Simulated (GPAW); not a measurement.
Computed results, one entry a study.

```xyz
11
Lattice="9.000 0.000 0.000 0.000 9.000 0.000 0.000 0.000 24.348" Properties=species:S:1:pos:R:3 subject="A Si chain with one Al atom in line: transmission at several levels" method="GPAW LCAO, PAW setups; Landauer transmission from Green's functions with principal layers (ASE), zero bias (and 1 further level or step)" program="GPAW 26.7.0" settings_of_one_run="DZP basis, PBE, grid spacing 0.2 Å, smearing width 0.1 eV, energies (-3, 3, 0.075) eV, broadening 0.0001 eV, 1×1×3 SCF mesh, 17 k-points along the leads, period 6.6 Å, temperature 300 K, bias (0.1, 0.2, 0.5, 1, 1.5, 2) V" cost="6 runs, 4 min in all on 1 thread of Arm Neoverse N1, shared host (the runs of this entry)" notes="The geometry was built from estimated bond lengths and not relaxed, so the numbers describe this model structure. The run had no spin polarisation, so a magnetic state, which chains and small molecules with open shells often have, wasn’t tested. The currents use the zero-bias T(E) throughout, which holds only while the bias is small against the distance to the nearest feature." conductance="2.40 G₀" transmission_at_the_fermi_level_mean_of_the_spins="2.40" thermopower="about 0 (under 1.5 μV/K)"
Si    4.500    4.500    1.100
Si    4.500    4.500    3.300
Si    4.500    4.500    5.500
Si    4.500    4.500    7.700
Si    4.500    4.500    9.900
Al    4.500    4.500   12.174
Si    4.500    4.500   14.448
Si    4.500    4.500   16.648
Si    4.500    4.500   18.848
Si    4.500    4.500   21.048
Si    4.500    4.500   23.248
```

[Logs are printed without paths, hosts, clocks, repeated set-up lines and the standing remarks that a program may print on its own settings, such as how far it seeks lower states.]

[Hosts, paths, dates, database ids (printed as entryN), source tags and the programs' standing remarks are cut or masked in the printed files.]
